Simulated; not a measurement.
# Stack of 1T-CaBr2 under 1T-PbCl2, shifted by a third of the diagonal in a perpendicular field, part 2 of 2

Wanted: the out-of-plane response of the stack of 1T-CaBr2 under 1T-PbCl2, shifted by a third of the diagonal. A positive field points along +c.

Plane-wave DFT, PBE-D3(BJ), built-in PAW.

So far. Step 2 (Relaxation): The lattice constant a goes from 3.822 to 4.283 Å.

## (3) Atoms held, field 0, start network

A sawtooth potential applies the field, turning back in the middle of the vacuum. With the dipole correction the typed value is the field outside the slab. The induced dipole is small, so the SCF threshold is tight.

The cell differs from the one that the last finished run ended in (c 49.168 → 27.064 Å).

input.yaml reads:

```yaml
crystal:
  lattice:
    - [4.2831456949, 0.0, 0.0]
    - [-2.1415728474, 3.7093129799, 0.0]
    - [0.0, 0.0, 27.0640259233]
  atoms:
    - { symbol: Br, position: [0.6666666667, 0.3333333333, 0.3325447598] }
    - { symbol: Ca, position: [0.0, 0.0, 0.3896596024] }
    - { symbol: Br, position: [0.3333333333, 0.6666666667, 0.4462335637] }
    - { symbol: Cl, position: [0.0, 0.0, 0.5536866227] }
    - { symbol: Pb, position: [0.3333333333, 0.6666666667, 0.6103016467] }
    - { symbol: Cl, position: [0.6666666667, 0.3333333333, 0.6674552402] }
kpoints:
  mp_grid: { grid: [12, 12, 1] }
  band_path:
    path: [[0, 0, 0], [0.5, 0, 0], [0.33333333, 0.33333333, 0], [0, 0, 0]]
    npoints: 16
hamiltonian:
  xc: pbe
  dispersion: d3bj
scf:
  occupations: { method: fermi_dirac, width: 0.02585 }
  convergence: { dr2_threshold: 1.0e-10 }
efield:
  axis: 3
  dipole_correction: true
  ramp_position: 0.97
  ramp_width: 0.06
  amplitude: 0
output:
  dos: { projected: true, e_range: [-6, 5] }
  write_potential: true
  write_density: true
  volumetric_format: npy
  elf: true
```

Command:

```bash
$ dft run input.yaml --threads 2 --pin off --max-ram 4096MiB --backend cpu --events-out ev --progress --plain --runs-dir out
```

Numbers of over 12 decimals in the logs are rounded to 6 here.

What it wrote:

```text
[...]
Crystal: 6 atoms, lattice volume = 429.980 Å³
Basis set: ecut = 420 eV, 8341 PW (Γ)
Bands: 32, of which v1, the nominal top of the filled ones, is band 26 counted from 1 (25 counted from 0)
Symmetry: 6 space group operations
[...]
k-points: 19 of 144 (time reversal used)
[...]
SCF iter   1: F=—  HF=-21459.377696 eV  |F-HF|=—  |Δ(HF+E_count)|=         —  Δρ=6.26e-4  dr2=8.70e-3  ethr=1.77e-3  p=-0.007 e·Å  D=-2.84e-3 V/Å  ΔV_dip=0.08 eV  dr2_dipole=3.25e-5  V_vac-E_F(+/−)=5.87/5.79 eV  ⟨swp⟩=15.7  Hψ=4410  notcnv=0  defer=2
efield: sawtooth ramp at fractional position 0.9700 (set: `efield.ramp_position`, or a place that a band, a saddle search or an elastic batch's reference lends), width 0.0600; the density the first Hamiltonian is built on has a dipole p = -0.007 e·Å; the dipole correction subtracts the counter field D = -2.84e-3 V/Å, which shifts the + side's vacuum level by +0.08 eV against the − side's; the planar-averaged density in the ramp window peaks in size at 5.4e-6 e/Å³
[...]
SCF iter   2: F=—  HF=-21459.381346 eV  |F-HF|=—  |Δ(HF+E_count)|=   3.65e-3  Δρ=5.32e-4  dr2=3.77e-3  ethr=1.67e-5  p=-0.002 e·Å  D=-8.22e-4 V/Å  ΔV_dip=0.02 eV  dr2_dipole=1.35e-4  V_vac-E_F(+/−)=5.75/5.73 eV  ⟨swp⟩=2.7  Hψ=1383  notcnv=0  defer=32
[...]
SCF iter  10: F=-21459.380495 eV  HF=-21459.380495 eV  |F-HF|=1.46e-11  |Δ(HF+E_count)|=  2.36e-10  Δρ=6.14e-8  dr2=2.72e-11  ethr=1.00e-12  p=-0.004 e·Å  D=-1.49e-3 V/Å  ΔV_dip=0.04 eV  dr2_dipole=2.14e-14  V_vac-E_F(+/−)=5.74/5.70 eV  ⟨swp⟩=9.5  Hψ=1914  notcnv=0
SCF 1 converged in 10 iterations: F = -21459.380495 eV  dr2 = 2.72e-11
[...]
NSCF: frozen V_eff on 49 k-points
efield: sawtooth ramp at fractional position 0.9700 (kept from the solve that this one continues, or follows in the run), width 0.0600; the density the first Hamiltonian is built on has a dipole p = -0.004 e·Å; the dipole correction subtracts the counter field D = -1.49e-3 V/Å, which shifts the + side's vacuum level by +0.04 eV against the − side's; the planar-averaged density in the ramp window peaks in size at 2.9e-8 e/Å³
[...]
SCF converged after 10 iterations
Free energy (F): -21459.380495 eV
[...]
Internal energy: -21459.380495 eV  (E = F + TS)
E sigma→0 (E₀):  -21459.380495 eV
Fermi energy:    -1.338000 eV
Dipole field:    D = -0.001488 V/Å  (p = -0.003537 e·Å, saw-weighted, corrected)
Work function:   Φ+ = 5.7406 eV   Φ− = 5.7003 eV
Levels:          The Fermi level and band energies are counted from a zero that moves with the ramp; work functions are not
[...]
--- Band table (eV; the first three rows and the last of 19) ---
  k-point 0: bands = [... 22 lower, -3.6589, -3.2722, -3.2722, -3.0901, 0.2023, 1.9918, 1.9918, 2.1541, ... 2 higher]
  k-point 1: bands = [... 22 lower, -3.5302, -3.3910, -3.3072, -3.0718, 0.3685, 1.8454, 2.0485, 2.3084, ... 2 higher]
  k-point 2: bands = [... 22 lower, -3.6777, -3.4008, -3.2912, -3.0945, 0.7373, 1.6785, 2.1923, 2.2360, ... 2 higher]
  k-point 18: bands = [... 22 lower, -3.8210, -3.7610, -3.6926, -2.9226, 2.0492, 2.0702, 2.4705, 2.7879, ... 2 higher]
```

The job ended after 71 s (2 threads of Intel Xeon at 2.50GHz (Skylake/Cascade Lake), shared host; peak memory 0.83 GiB; 2.3 min of CPU time).

This step gave:

| Quantity | Value |
| --- | --- |
| dipole along the normal | -0.003537 e·Å |
| gap along the path | 3.125 eV |
| smallest direct gap along the path | 3.292 eV |
| step between the vacuum levels | 0.04028 eV |
| ionisation energy, upper face | 7.325 eV |
| electron affinity, upper face | 4.200 eV |
| ionisation energy, lower face | 7.285 eV |
| gap, the smaller of path and mesh | 3.125 eV |

Running mean over a fixed 2.7 Å (it still follows the layers) of the planar mean; the ramp of the sawtooth is left out. Table of electron's electrostatic potential energy less the Fermi level by z:

z (Å), electron's electrostatic potential energy less the Fermi level (eV) and a bar from the least value:
```
      3.5       5.70 ##############################
      4.0       5.70 ##############################
      4.5       5.70 ##############################
      5.0       5.70 ##############################
      5.5       5.70 ##############################
      6.0       5.68 ##############################
      6.5       5.59 ##############################
      7.0       5.16 ############################
      7.5       3.59 ########################
      8.0       1.38 #################
      8.5      -0.34 ############
      9.0      -2.08 #######
      9.5      -4.01 ##
     10.0      -4.62 
     10.5      -4.37 #
     11.0      -4.60 
     11.5      -4.30 #
     12.0      -2.49 ######
     12.5      -0.70 ###########
     13.0       0.65 ###############
     13.5       1.70 ##################
     14.0       1.78 ###################
     14.5       0.72 ###############
     15.0      -1.26 ##########
     15.5      -3.38 ####
     16.0      -4.49 
     16.5      -4.51 
     17.0      -4.48 
     17.5      -3.47 ###
     18.0      -1.36 #########
     18.5       0.76 ################
     19.0       2.38 ####################
     19.5       4.04 #########################
     20.0       5.28 #############################
     20.5       5.65 ##############################
     21.0       5.72 ##############################
     21.5       5.74 ##############################
     22.0       5.74 ##############################
     22.5       5.74 ##############################
     23.0       5.74 ##############################
     23.5       5.74 ##############################
```

The density of states has structure finer than the step of the table below, so its rows give means over 0.25 eV, whole bins alone (the curve runs from -6 to 3.51 eV). Peaks (eV: height): -3.490: 17.4, -3.330: 25.8, -2.860: 33.7, -2.660: 28.1, -2.500: 32.3, -2.420: 64.0, -1.780: 16.8.

Density of states against energy, zero at the Fermi level of the run, which the smearing sets inside the gap; means over each step:

```tsv
energy (eV)	density of states (states/eV a cell)
-4.75	0
-4.50	2.74
-4.25	3.74
-4.00	3.90
-3.75	8.50
-3.50	8.92
-3.25	10.2
-3.00	8.62
-2.75	16.6
-2.50	15.7
-2.25	7.98
-2.00	5.37
-1.75	7.55
-1.50	0.385
-1.25	0
-1.00	0
-0.75	0
-0.50	0
-0.25	0
0.00	0
0.25	0
0.50	0
0.75	0
1.00	0
1.25	0
1.50	0.0452
1.75	0.352
2.00	0.471
2.25	1.12
2.50	2.92
2.75	1.58
3.00	2.87
3.25	5.17
```

Projected DOS per atom over height of the atomic layer and energy from the Fermi level. Layers: Br Ca Br Cl Pb Cl from below.

Ten even steps from '_' (0.00 states/eV) to '@' (4.22 states/eV), each cell a mean:
```
________++__
________==__
________==__
____________
____________
____________
____________
____________
____________
____________
____________
____________
--__----..--
@@__@@..__..
%%__**##__@@
++__++--__==
--__==++..==
______--..::
______::..::
____________
____________
____________
```
Columns: height of the atomic layer (Å) from 9 to 18.1 (not evenly spaced); rows upwards: energy from the Fermi level (eV) from -5.96 to 3.49.

Electronic bands along the path, in eV, zero at the Fermi level of the run, which the smearing sets inside the gap:

```tsv
point	band 23	band 24	band 25	band 26	band 27	band 28	band 29	band 30
Γ	-2.32	-1.93	-1.93	-1.75	1.54	3.33	3.33	3.49
halfway	-2.47	-2.19	-1.91	-1.80	2.31	3.18	3.44	3.70
M	-2.50	-2.41	-2.31	-1.90	2.38	3.14	3.94	3.99
halfway	-2.51	-2.42	-2.30	-1.72	2.80	3.49	3.73	3.94
K	-2.48	-2.42	-2.35	-1.58	3.39	3.41	3.81	4.13
halfway	-2.48	-2.29	-1.95	-1.74	2.73	2.92	3.73	3.80
Γ	-2.32	-1.93	-1.93	-1.75	1.54	3.33	3.33	3.49
```

ELF in the ca plane at fractional y = 0.000, with atoms of Ca and Cl within 0.2 Å of it. It is the smooth field of the valence electrons, not physical close to the nuclei.

Values, 6 rows by 16 columns, each cell a mean:
```
0.00 0.00 0.02 0.04 0.52 0.78 0.14 0.03 0.61 0.77 0.72 0.10 0.02 0.01 0.00 0.00
0.00 0.02 0.20 0.45 0.20 0.18 0.36 0.24 0.24 0.65 0.32 0.10 0.22 0.22 0.03 0.00
0.00 0.06 0.44 0.74 0.47 0.20 0.72 0.56 0.04 0.07 0.18 0.21 0.47 0.50 0.11 0.00
0.00 0.05 0.39 0.71 0.41 0.16 0.68 0.50 0.06 0.18 0.17 0.19 0.42 0.45 0.09 0.00
0.00 0.01 0.12 0.30 0.22 0.35 0.22 0.15 0.35 0.78 0.45 0.07 0.14 0.13 0.02 0.00
0.00 0.00 0.01 0.02 0.60 0.81 0.17 0.03 0.66 0.67 0.75 0.12 0.01 0.01 0.00 0.00
```
Columns run along c (16.0 Å, from fractional 0.20 to 0.80 of the cell), rows up along a (4.3 Å). Atoms in or near the plane, at fractional coordinates: Ca at (0.39, 0.00), Cl at (0.55, 0.00).

Electrostatic potential energy in the ca plane at fractional y = 0.000, with atoms of Ca and Cl within 0.2 Å of it. With pseudopotentials it is smooth inside the atoms' cores, unlike the true potential.

Ten even steps from '0' (-41 eV) to '9' (4 eV), each cell a mean:
```
99998720003789999950004899999999999999999999
99999863136899999984247999999999999999999999
99999887778899999998889999999999999999999999
99999998889999999999999888899999999999999999
99999999999999999999998878889999999999999999
99999999999989999999998878889999999999999999
99999999999999999999998888899999999999999999
99999988888999999999999888999999999999999999
99999875567899999997678999999999999999999999
99998740015789999961016899999999999999999999
99998720003789999840003899999999999999999999
```
Columns run along c (16.0 Å, from fractional 0.29 to 0.88 of the cell; values clipped at the 3rd and 97th percentile), rows up along a (4.3 Å). Atoms in or near the plane, at fractional coordinates: Ca at (0.39, 0.00), Cl at (0.55, 0.00).

Valence density in the ca plane at fractional y = 0.000, with atoms of Ca and Cl within 0.2 Å of it. It is the smooth field of the valence electrons, not physical close to the nuclei.

Ten steps, logarithmic in the rise over the least value, from '0' (0.0 e/Å³) to '9' (6.5 e/Å³), each cell a mean:
```
00000000001369986200001367666420000000000000
00000000001246764110001246665311000000000000
00000000111123322111100123443211111100000000
00000001122221112222110011222222222210000000
00000001233221112332210000011233233221000000
00000001233321112333210000011233333321000000
00000001223221112232110001112222222211000000
00000000122212222221100112332221111110000000
00000000011134542111001235554211100000000000
00000000001258875200001356765310000000000000
00000000001379996200001466366420000000000000
```
Columns run along c (16.0 Å, from fractional 0.20 to 0.80 of the cell), rows up along a (4.3 Å). Atoms in or near the plane, at fractional coordinates: Ca at (0.39, 0.00), Cl at (0.55, 0.00).

The gap is 3.12 eV, with the valence edge 7.33 eV and the conduction edge 4.20 eV under the upper vacuum level. Spin-orbit coupling, left out in this run, matters for the bands of elements this heavy.

## (4) Single point, field 0.1 V/Å

input.yaml: that of step 3 with these lines changed.

```diff
@@ -26,7 +26,6 @@
   dipole_correction: true
-  ramp_position: 0.97
-  ramp_width: 0.06
-  amplitude: 0
+  ramp_position: 0.9527
+  ramp_width: 0.0879
+  amplitude: 0.1
 output:
-  dos: { projected: true, e_range: [-6, 5] }
   write_potential: true
@@ -34,2 +33 @@
   volumetric_format: npy
-  elf: true
```

What it wrote:

```text
[...]
Crystal: 6 atoms, lattice volume = 429.980 Å³
Basis set: ecut = 420 eV, 8341 PW (Γ)
Bands: 32, of which v1, the nominal top of the filled ones, is band 26 counted from 1 (25 counted from 0)
Symmetry: 6 space group operations
[...]
k-points: 19 of 144 (time reversal used)
[...]
k-point 0: bands = [... 22 lower, -3.6107, -3.3630, -3.3630, -3.0981, 0.3007, 2.0469, 2.0908, 2.0908, ... 2 higher]
  k-point 1: bands = [... 22 lower, -3.5227, -3.4575, -3.3979, -3.0725, 0.4671, 1.9359, 2.1475, 2.2123, ... 2 higher]
  k-point 2: bands = [... 22 lower, -3.7276, -3.4907, -3.3171, -3.0553, 0.8362, 1.7742, 2.1471, 2.2915, ... 2 higher]
  k-point 18: bands = [... 22 lower, -3.8341, -3.8148, -3.7990, -2.8297, 2.1395, 2.1695, 2.5621, 2.7063, ... 2 higher]
[key lines of the parts left out:]
SCF converged after 12 iterations
Free energy (F): -21459.383749 eV
Fermi energy:    -1.242546 eV
Dipole field:    D = 0.028880 V/Å  (p = 0.068625 e·Å, saw-weighted, corrected)
```

The job ended after 79 s (2 threads; peak memory 0.75 GiB).

The dipole is 0.0686 e·Å, 0.0722 e·Å from its value without field, and the gap 3.130 eV.

## (5) Single point, field -0.1 V/Å

input.yaml: that of step 4 with these lines changed.

```diff
@@ -28,3 +28,3 @@
   ramp_width: 0.0879
-  amplitude: 0.1
+  amplitude: -0.1
 output:
```

What it wrote:

```text
[...]
Crystal: 6 atoms, lattice volume = 429.980 Å³
Basis set: ecut = 420 eV, 8341 PW (Γ)
Bands: 32, of which v1, the nominal top of the filled ones, is band 26 counted from 1 (25 counted from 0)
Symmetry: 6 space group operations
[...]
k-points: 19 of 144 (time reversal used)
[...]
k-point 0: bands = [... 22 lower, -3.7127, -3.1783, -3.1783, -3.0581, 0.1035, 1.8923, 1.8923, 2.2549, ... 2 higher]
  k-point 1: bands = [... 22 lower, -3.5685, -3.3047, -3.2133, -3.0395, 0.2694, 1.7489, 1.9490, 2.4032, ... 2 higher]
  k-point 2: bands = [... 22 lower, -3.6171, -3.3161, -3.3067, -3.0672, 0.6378, 1.5802, 2.0928, 2.3249, ... 2 higher]
  k-point 18: bands = [... 22 lower, -3.7761, -3.7076, -3.5784, -3.0121, 1.9549, 1.9705, 2.3746, 2.8724, ... 2 higher]
[key lines of the parts left out:]
SCF converged after 12 iterations
Free energy (F): -21459.384457 eV
Fermi energy:    -1.424170 eV
Dipole field:    D = -0.031869 V/Å  (p = -0.075727 e·Å, saw-weighted, corrected)
```

It took 79 s on 2 threads; peak memory 0.74 GiB; 2.5 min of CPU time.

The dipole is -0.0757 e·Å, -0.0722 e·Å from its value without field, and the gap 3.116 eV.

## (6) Response, atoms held

This step: plane-wave DFT, PBE-D3(BJ), built-in PAW; response to a field along the normal, atoms held.

The dipoles give the slope, and the difference of two potentials shows where the field is screened.

This step gave:

- equivalent conductor thickness p/(ε₀AE): 8.220 Å
- distance between the outer atoms: 9.064 Å

Dipole of the cell against applied field:

```tsv
applied field (V/Å)	dipole of the cell (e·Å)
-0.1000	-0.0757
0.0000	-0.00354
0.1000	0.0686
```

Local field over the applied field, running mean. From the potentials at -0.1 and 0.1 V/Å; running mean over 2.8 Å. The local field over applied field by z:

```tsv
z (Å)	local field over applied field
4.5	0.999
5.0	0.997
5.5	0.991
6.0	0.973
6.5	0.927
7.0	0.832
7.5	0.700
8.0	0.556
8.5	0.424
9.0	0.326
9.5	0.271
10.0	0.253
10.5	0.248
11.0	0.253
11.5	0.269
12.0	0.306
12.5	0.364
13.0	0.418
13.5	0.445
14.0	0.441
14.5	0.394
15.0	0.313
15.5	0.231
16.0	0.177
16.5	0.157
17.0	0.172
17.5	0.226
18.0	0.324
18.5	0.454
19.0	0.600
19.5	0.741
20.0	0.862
20.5	0.942
21.0	0.980
21.5	0.994
22.0	0.998
22.5	1.000
```

The induced electron density oscillates, so the rows of the table below give means over windows of 3.1 Å about each position, cut where the curve ends. Its maxima inside the range that stand out by 2 % of the span (Å: e/Å³ per V/Å): 8.0: 0.00336, 11.1: 0.00124, 14.2: 0.00237, 16.9: 3.1e-4. Its minima: 9.9: -0.00130, 13.0: -0.00265, 16.2: -2.9e-4, 18.9: -0.00313.

Electrons, planar mean, per unit field. Induced electron density against z; means over each step:

```tsv
z (Å)	induced electron density (e/Å³ per V/Å)
5.64	1.8e-4
8.74	0.00102
11.84	-5.3e-4
14.94	8.2e-4
18.04	-0.00127
21.14	-2.3e-4
```

The smaller of the gaps on the path and on the k-mesh, counted as 0 under 0.03 eV; in a wide-gap layer a fall can come from a state in the tilted vacuum. Gap against applied field:

```tsv
applied field (V/Å)	gap (eV)
-0.1000	3.12
0.0000	3.12
0.1000	3.13
```

By hand: between -0.1 and 0.1 V/Å the dipole changes by 0.1444 e·Å, a slope of 0.7218 e·Å²/V. A perfect conductor of thickness t has p = ε₀AEt, so t = 180.95 × 0.7218 / 15.888 = 8.22 Å (e/ε₀ = 180.95 V·Å, A in Å²).

The induced dipole is that of a conductor 8.22 Å thick.

## (7) Outcome

* gap without field: 3.12 eV
* ionisation energy, upper face: 7.33 eV
* electron affinity, upper face: 4.20 eV
* step between the vacuum levels: 0.0403 eV
* equivalent conductor thickness, atoms held: 8.22 Å

What this shows: The induced dipole equals that of a perfect conductor 8.22 Å thick, while the outer atoms lie 9.06 Å apart; an out-of-plane ε follows only once a thickness t is chosen, by 1 − 1/ε = 8.22 Å / t. The two faces differ: the vacuum level above lies 0.04 eV higher than the one below. The gap stays within 0.01 eV of 3.12 eV over the fields run, up to 0.1 V/Å in size. Semilocal functionals give gaps that are too small, and excitons are not included. Spin-orbit coupling is left out, which matters for the bands of elements this heavy.

[Logs are printed without paths, hosts, clocks, repeated set-up lines and the standing remarks that a program may print on its own settings, such as how far it seeks lower states.]

[Hosts, paths, dates, database ids (printed as entryN), source tags and the programs' standing remarks are cut or masked in the printed files.]

[Maps of the electrostatic potential energy from the program leave out the sawtooth potential of an applied field or a dipole correction, so their vacuum need not be flat; planar profiles and work functions include it.]
